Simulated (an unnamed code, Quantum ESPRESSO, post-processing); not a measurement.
# honeycomb GaAs, 1 layer in an electric field, part 2 of 2

Aim: how honeycomb GaAs, 1 layer screens a field along its normal, and what the field does to its bands.

Quantum ESPRESSO 7.5; plane-wave DFT, LDA, GBRV ultrasoft pseudopotentials; geometry and cross-check by the unnamed code with PAW datasets.

So far. Step 13 (Band structure: field 0.3 V/Å): Along this path the valence top lies at K and the conduction bottom at Γ. Step 14 (Density by pp.x): The density integrates to 24.000 electrons, as the 24 of the input ask.

**16. Charge moved by a field of 0.2 V/Å (continued)**

Running integral, electrons below z against z:

```tsv
z (Å)	running integral, electrons below z (e/Å²)
3.0	7.7e-8
3.5	2.6e-7
4.0	8.6e-7
4.5	2.8e-6
5.0	8.9e-6
5.5	2.7e-5
6.0	7.6e-5
6.5	1.9e-4
7.0	4.3e-4
7.5	7.8e-4
8.0	0.00102
8.5	0.00104
9.0	0.00107
9.5	0.00104
10.0	7.4e-4
10.5	3.9e-4
11.0	1.7e-4
11.5	6.7e-5
12.0	2.4e-5
12.5	7.8e-6
13.0	2.4e-6
13.5	7.3e-7
14.0	2.1e-7
14.5	6.2e-8
```

**17. Polarisability from the dipole between 0 and 0.1 V/A**

Numbers from this step:

```
change of slope in the vacuum : 0.09999 eV/Å
polarisability a cell         : 3.628 Å³
sheet polarisability 4πα/A    : 3.215 Å
```

Change of the potential energy, second field less first against z:

z (Å), change of the potential energy, second field less first (eV) and a bar from the least value:
```
        0     -0.360 ######
        1     -0.619 
        2     -0.519 ##
        3     -0.419 #####
        4     -0.319 #######
        5     -0.220 #########
        6     -0.122 ############
        7     -0.039 ##############
        8     -0.005 ##############
        9      0.001 ###############
       10      0.010 ###############
       11      0.069 ################
       12      0.160 ##################
       13      0.259 #####################
       14      0.359 #######################
       15      0.459 #########################
       16      0.559 ############################
       17      0.653 ##############################
```

**18. Dipole against field**

The dipole along the normal, dipole moment by applied field:

```tsv
applied field (V/Å)	dipole along the normal, dipole moment (e·Å)
0.000	0.0550
0.100	0.0802
0.200	0.105
0.300	0.130
```

**19. Cross-check with the unnamed code: field 0.1 V/Å**

A second code with its own PAW datasets, on the same atoms.

Level of this step: plane-wave DFT, PBE, unnamed-code PAW (unnamed code).

input.yaml reads:

```yaml
crystal:
  lattice:
    - [4.0465415109, 0.0, 0.0]
    - [-2.0232707555, 3.5044077459, 0.0]
    - [0.0, 0.0, 17.58]
  atoms:
    - { symbol: As, position: [0.6666666667, 0.3333333333, 0.483513097] }
    - { symbol: Ga, position: [0.3333333333, 0.6666666667, 0.516486903] }
kpoints:
  mp_grid: { grid: [12, 12, 1] }
hamiltonian:
  xc: pbe
scf:
  occupations: { method: fermi_dirac, width: 0.054 }
  convergence: { dr2_threshold: 1.0e-09 }
efield:
  axis: 3
  dipole_correction: true
  ramp_position: 0.97
  ramp_width: 0.04
  amplitude: 0.1
output:
  write_potential: true
  write_density: true
  volumetric_format: npy
```

Launch:

```console
dft run input.yaml --threads 4 --pin off --max-ram 8192MiB --backend cpu --events-out ev --progress --plain --runs-dir out
```

Elapsed: 2.8 s, on 4 threads of Arm Neoverse V2, shared host; peak memory 0.49 GiB; 10 s of CPU time.

This step gave:

```
free energy             : -8639.0601 eV
Fermi energy            : -2.272 eV
gap by band count       : 1.099 eV
dipole along the normal : 0.08486 e·Å
```

At 0.1 V/Å the unnamed code's dipole is 0.0849 e Å against 0.0802 from pw.x, under another functional.

**20. The same in the unnamed code: field -0.1 V/Å**

input.yaml is the input of step 19 with these lines changed:

```diff
@@ -20,3 +20,3 @@
   ramp_width: 0.04
-  amplitude: 0.1
+  amplitude: -0.1
 output:
```

Wall time 2.8 s (4 threads); peak memory 0.49 GiB; 10 s of CPU time.

Read from the output:

- free energy: -8639.0482 eV
- Fermi energy: -2.296 eV
- gap by band count: 1.106 eV
- dipole along the normal: 0.03416 e·Å

**21. Dipole against field, the unnamed code**

Dipole along the normal, dipole moment against applied field:

```tsv
applied field (V/Å)	dipole along the normal, dipole moment (e·Å)
-0.1000	0.0342
0.0000	0.0595
0.1000	0.0849
```

**22. Self-consistent run, with smearing = gaussian and degauss = 0.01**

How much does a setting matter? One run is repeated with a change.

Level of this step: plane-wave DFT, LDA, GBRV ultrasoft pseudopotentials (Quantum ESPRESSO 7.5).

f1.w0.in reads:

```
&control
  prefix = 'f1.w0'
  outdir = './out'
  pseudo_dir = './pseudo'
  calculation = 'scf'
  tprnfor = .true.
  tefield = .true.
  dipfield = .true.
/
&system
  ibrav = 0
  nat = 2
  ntyp = 2
  ecutwfc = 40
  ecutrho = 200
  occupations = 'smearing'
  smearing = 'gaussian'
  degauss = 0.01
  edir = 3
  emaxpos = 0.97
  eopreg = 0.04
  eamp = 0.00194469
/
&electrons
  conv_thr = 1e-09
  mixing_beta = 0.4
  electron_maxstep = 120
  mixing_mode = 'plain'
/
ATOMIC_SPECIES
  As  74.9216  as_lda_v1.uspp.F.UPF
  Ga  69.7230  ga_lda_v1.4.uspp.F.UPF
CELL_PARAMETERS angstrom
  4.04654151092871 0.00000000000000 -0.00000000000000
  -2.02327075546435 3.50440774593253 0.00000000000000
  -0.00000000000000 0.00000000000000 17.58000000000000
ATOMIC_POSITIONS crystal
  As  0.666666666667 0.333333333333 0.483513096955
  Ga  0.333333333333 0.666666666667 0.516486903045
K_POINTS automatic
  12 12 1 0 0 0
```

Launch:

```console
OMP_NUM_THREADS=1 mpirun -n 4 pw.x -nk 4 -in f1.w0.in > f1.w0.out
```

Beside the run it was changed from:

```tsv
quantity	this run	unchanged run	difference
dipole along the normal (e·Å)	0.08018	0.08024	-6.2e-5
free energy (eV)	-6187.090	-6187.090	6.8e-7
SCF iterations	12	7
```

The free energy moves by +0.00034 meV an atom.

This run starts from superposed atoms, the unchanged one from a saved density, so their iteration counts don't compare.

The physical values in this table move by up to 0.078 %.

**23. By hand**

α = Δp/E = (0.08024 − (0.05505)) e Å / 0.1 V/Å = 0.2519 e Å²/V; times e/(4πε₀) = 14.40 V Å this is 3.627 Å³. With A = 14.181 Å², 4πα/A = 3.215 Å.

**24. Results**

- polarisability along the normal, a cell: 3.63 Å³
- sheet polarisability 4πα/A: 3.21 Å
- dipole without a field: 0.055 e·Å
- Kohn-Sham ionisation potential, upper face: 5.08 eV
- gap along the path at 0 V/Å: 0.91 eV
- gap along the path at 0.2 V/Å: 0.90 eV
- gap along the path at 0.3 V/Å: 0.90 eV

The sheet answers a field with a polarisability of 3.63 Å³ a cell, or 4πα/A = 3.21 Å (LDA, GBRV ultrasoft). In pw.x the dipole follows the field linearly over the range tried. A perfect conductor 3.21 Å thick would screen alike; the outer atoms lie 0.58 Å apart. At 0.1 V/Å the sheet takes 0.321 eV off the potential drop. At 0.2 V/Å the gap along the path is unchanged within 0.01 eV. Quantum ESPRESSO and the unnamed code give 3.628 and 3.650 Å³ for the polarisability (pw.x from 0 and 0.1 V/Å, the unnamed code from ±0.1 V/Å, under PBE), which agree. The ions stay at their zero-field places, so this is the electrons' response alone. Semilocal gaps are too small, and in strong fields empty levels can belong to the vacuum. Spin-orbit coupling is left out; depending on the atoms that carry the levels of interest, it can split and shift them by tens to hundreds of meV.

[Logs are printed without paths, hosts, clocks, repeated set-up lines and the standing remarks that a program may print on its own settings, such as how far it seeks lower states.]

[Hosts, paths, dates, database ids (printed as entryN), source tags and the programs' standing remarks are cut or masked in the printed files.]

[Maps of the electrostatic potential energy from the unnamed code leave out the sawtooth potential of an applied field or a dipole correction, so their vacuum need not be flat; planar profiles and work functions include it.]
